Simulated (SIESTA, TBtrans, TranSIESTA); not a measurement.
# 3 layers of Ir in Fe(110), on the host's in-plane sites: electron transport, part 2 of 2

How much does the conductance of 3 layers of Ir in Fe(110), on the host's in-plane sites change when one lead's moments are turned? The current runs along the third cell vector; the first and last atoms are layers of the leads.

SIESTA 5.4.2, TranSIESTA 5.4.2 and TBtrans 5.4.2; LDA, numerical atomic orbitals (SZP), PseudoDojo norm-conserving files converted to PSML; Green functions with half-infinite leads (the session's first sound run).

So far, conductance (G₀): step 4 (transmission at zero bias, case parallel) 0.419.

## Step 6: The junction at zero bias, case antiparallel

This step: LDA, numerical atomic orbitals (SZP), PseudoDojo norm-conserving files converted to PSML; open system by non-equilibrium Green functions (TranSIESTA 5.4.2).

System of this step: 3 layers of Ir in Fe(110), on the host's in-plane sites, antiparallel. The cell holds 16 atoms: 13 Fe and 3 Ir. Cell: a = 2.830 Å, b = 2.451 Å, c = 33.690 Å, α = 90.0°, β = 90.0°, γ = 54.7°. Regions: left electrode layer, 4 atoms (4 Fe); scattering region, 8 atoms (5 Fe and 3 Ir); right electrode layer, 4 atoms (4 Fe). The structure's axis is c.

Changed here: antiparallel.

DEV.fdf

```
SystemLabel DEV
NumberOfAtoms 16
NumberOfSpecies 2
%block ChemicalSpeciesLabel
  1 26 Fe
  2 77 Ir
%endblock ChemicalSpeciesLabel
LatticeConstant 1.0 Ang
%block LatticeVectors
  2.830000 0.000000 0.000000
  1.415000 2.001112 0.000000
  0.000000 0.000000 33.690482
%endblock LatticeVectors
AtomicCoordinatesFormat Ang
%block AtomicCoordinatesAndAtomicSpecies
  0.000000 0.000000 1.000556 1
  1.415000 0.000000 3.001668 1
  0.000000 0.000000 5.002780 1
  1.415000 0.000000 7.003893 1
  0.000000 0.000000 9.005005 1
  1.415000 0.000000 11.006117 1
  0.000000 0.000000 13.286010 2
  1.415000 0.000000 15.844685 2
  0.000000 0.000000 18.403359 2
  1.415000 0.000000 20.683253 1
  0.000000 0.000000 22.684365 1
  1.415000 0.000000 24.685477 1
  0.000000 0.000000 26.686589 1
  1.415000 0.000000 28.687701 1
  0.000000 0.000000 30.688814 1
  1.415000 0.000000 32.689926 1
%endblock AtomicCoordinatesAndAtomicSpecies
%block DM.InitSpin
  1 2.50
  2 2.50
  3 2.50
  4 2.50
  5 2.50
  6 2.50
  10 -2.50
  11 -2.50
  12 -2.50
  13 -2.50
  14 -2.50
  15 -2.50
  16 -2.50
%endblock DM.InitSpin
XC.Functional LDA
XC.Authors PW92
PAO.BasisSize SZP
PAO.EnergyShift 0.01 Ry
PAO.SplitNorm 0.15
Mesh.Cutoff 300 Ry
ElectronicTemperature 300 K
Spin polarized
MaxSCFIterations 200
SCF.MustConverge true
SCF.DM.Tolerance 0.002
SCF.H.Tolerance 0.03 eV
TS.SCF.DM.Tolerance 0.0001
TS.SCF.H.Tolerance 2.205e-04 Ry
SCF.Mixer.Method Pulay
SCF.Mixer.Weight 0.05
SCF.Mixer.History 10
WriteMullikenPop 1
%block kgrid.MonkhorstPack
  10 0 0 0.0
  0 10 0 0.0
  0 0 2 0.0
%endblock kgrid.MonkhorstPack
%block TS.Elecs
  Left
  Right
%endblock TS.Elecs
%block TS.Elec.Left
  HS ELEC.TSHS
  DM-init bulk
  chemical-potential Left
  semi-inf-direction -A3
  electrode-position 1
  bulk true
  Eta 0.0001 eV
  Out-of-core true
  tbt.Out-of-core false
%endblock TS.Elec.Left
%block TS.Elec.Right
  HS ELECR.TSHS
  DM-init bulk
  chemical-potential Right
  semi-inf-direction +A3
  electrode-position end -1
  bulk true
  Eta 0.0001 eV
  Out-of-core true
  tbt.Out-of-core false
%endblock TS.Elec.Right
%block TS.ChemPots
  Left
  Right
%endblock TS.ChemPots
%block TS.ChemPot.Left
  mu V/2
  contour.eq
    begin
      C-Left
      T-Left
    end
%endblock TS.ChemPot.Left
%block TS.Contour.C-Left
  part circle
  from -120.0 eV + V/2 to -10 kT + V/2
  points 40
  method g-legendre
%endblock TS.Contour.C-Left
%block TS.Contour.T-Left
  part tail
  from prev to inf
  points 10
  method g-fermi
%endblock TS.Contour.T-Left
%block TS.ChemPot.Right
  mu -V/2
  contour.eq
    begin
      C-Right
      T-Right
    end
%endblock TS.ChemPot.Right
%block TS.Contour.C-Right
  part circle
  from -120.0 eV - V/2 to -10 kT - V/2
  points 40
  method g-legendre
%endblock TS.Contour.C-Right
%block TS.Contour.T-Right
  part tail
  from prev to inf
  points 10
  method g-fermi
%endblock TS.Contour.T-Right
TS.Elecs.Neglect.Principal true
TS.Contours.Eq.Pole 2.5 eV
%block TS.Contours.nEq
  neq
%endblock TS.Contours.nEq
%block TS.Contour.nEq.neq
  part line
  from -|V|/2 - 5 kT to |V|/2 + 5 kT
  delta 0.02 eV
  method mid-rule
%endblock TS.Contour.nEq.neq
Diag.ParallelOverK true
SaveElectrostaticPotential true
DM.UseSaveDM true
SolutionMethod transiesta
TS.Voltage 0 eV
TS.SCF.dQ.Converge false
TS.Contours.nEq.Eta 0.005 eV
```

Command:

```sh
> OMP_NUM_THREADS=1 mpirun -n 4 siesta DEV.fdf > antiparallel.scf0.out
```

Wall time 4.4 min (4 MPI ranks of Arm Neoverse V1, shared host); peak memory 0.89 GiB.

This step gave:

```
orbitals                         : 208
excess charge of the open region : 0.0151 e
```

Mulliken moment by atom:

```
atom  Mulliken moment (μB)
 Fe1                  2.12
 Fe2                  2.12
 Fe3                  2.12
 Fe4                  2.12
 Fe5                  2.17
 Fe6                  2.55
 Ir7                  0.09
 Ir8                  0.00
 Ir9                 -0.09
Fe10                 -2.55
Fe11                 -2.16
Fe12                 -2.13
Fe13                 -2.12
Fe14                 -2.12
Fe15                 -2.12
Fe16                 -2.12
```

The open region is not held to a fixed charge; it ends 0.015 electron over neutrality, which is small. The largest force on an atom between the electrode layers and over 3 Å from them is 1.0 eV/Å, so this geometry lies well off its minimum at this level.

## Step 7: Transmission at zero bias, case antiparallel

This step: LDA, numerical atomic orbitals (SZP), PseudoDojo norm-conserving files converted to PSML; open system by non-equilibrium Green functions (TBtrans 5.4.2).

TBT.fdf

```
TS.Voltage 0 eV
%block TBT.k
  18 0 0 0.0
  0 20 0 0.0
  0 0 1 0.0
%endblock TBT.k
%block TBT.Contour.line
  from -1.02 eV to 1.02 eV
  delta 0.04 eV
  method mid-rule
%endblock TBT.Contour.line
TBT.T.Bulk true
TBT.DOS.Gf true
TBT.T.Eig 0
TBT.Elecs.Eta 0.0001 eV
%include DEV.fdf
```

Command:

```sh
> OMP_NUM_THREADS=1 mpirun -n 4 tbtrans TBT.fdf > antiparallel.tbt0.out
```

It took 83 s on 4 MPI ranks; peak memory 0.25 GiB.

Numbers from this step:

```yaml
transmission_of_spin_up: 0.1757
transmission_of_spin_down: 0.1736
conductance: 0.1770 G₀
conductance_per_area: 2.42e14 S/m²
```

Each spin. Transmission against energy, zero at the Fermi level:

| energy (eV) | up | down |
| --- | --- | --- |
| -1.000 | 0.326 | 0.323 |
| -0.920 | 0.326 | 0.325 |
| -0.880 | 0.346 | 0.345 |
| -0.800 | 0.386 | 0.379 |
| -0.720 | 0.383 | 0.381 |
| -0.640 | 0.393 | 0.392 |
| -0.600 | 0.369 | 0.367 |
| -0.520 | 0.321 | 0.315 |
| -0.440 | 0.288 | 0.288 |
| -0.360 | 0.250 | 0.252 |
| -0.320 | 0.231 | 0.231 |
| -0.240 | 0.200 | 0.201 |
| -0.160 | 0.190 | 0.190 |
| -0.120 | 0.195 | 0.194 |
| -0.040 | 0.185 | 0.186 |
| 0.000 | 0.176 | 0.174 |
| 0.040 | 0.172 | 0.172 |
| 0.120 | 0.169 | 0.169 |
| 0.160 | 0.154 | 0.154 |
| 0.240 | 0.144 | 0.144 |
| 0.320 | 0.159 | 0.160 |
| 0.360 | 0.176 | 0.177 |
| 0.440 | 0.194 | 0.196 |
| 0.520 | 0.200 | 0.196 |
| 0.600 | 0.242 | 0.243 |
| 0.640 | 0.268 | 0.271 |
| 0.720 | 0.273 | 0.274 |
| 0.800 | 0.277 | 0.278 |
| 0.880 | 0.308 | 0.311 |
| 0.920 | 0.320 | 0.322 |
| 1.000 | 0.338 | 0.340 |

The conductance is 0.177 G0, 0.42 times that of the case parallel. Per area that is a resistance of 0.00413 Ω µm².

## Step 8: Magnetoresistance

This step: magnetoresistance from the two alignments (SIESTA post-processed).

The two alignments give the magnetoresistance, (G parallel − G antiparallel) / G antiparallel.

This step gave:

| Property | Result |
| --- | --- |
| conductance, parallel | 0.4192 G₀ |
| conductance, antiparallel | 0.1770 G₀ |
| magnetoresistance | 136.8 % |

## Step 9: Outcome

```yaml
conductance_parallel: 0.419 G₀
conductance_antiparallel: 0.177 G₀
magnetoresistance: 137 %
```

Turning one lead's moments takes the conductance from 0.419 to 0.177 G0, a magnetoresistance of (0.4192 − 0.1770) / 0.1770 = 137 %. In the case parallel the junction passes 47 % of what the lead's channels allow. Its spin polarisation (up − down)/(up + down) at the Fermi level is 50 %, and it runs from 43 to 55 % within 0.08 eV. The geometry stands as built, unrelaxed; at zero bias the first case bears forces up to 1.1 eV/Å on atoms away from the electrode layers. The transverse mesh and the energy step were not refined, so the conductance is not shown to be converged. TranSIESTA warns that the electrodes have fewer than the 20 k-points along the current that it recommends. The film keeps the host's in-plane lattice and layer stacking, a strained phase that need not be stable. bcc stacking is not the stable structure of Ir, so the film is a hypothetical or metastable phase. Moments are collinear throughout. Spin-orbit coupling is left out. Of the session's 8 records, 1 is not shown: repeated electrode runs and relaxations, cycles of the same form as earlier ones, some side tests of settings, or summaries that rest on unsound runs.

[Logs are printed without paths, hosts, clocks, repeated set-up lines and the standing remarks that a program may print on its own settings, such as how far it seeks lower states.]

[Hosts, paths, dates, database ids (printed as entryN), source tags and the programs' standing remarks are cut or masked in the printed files.]
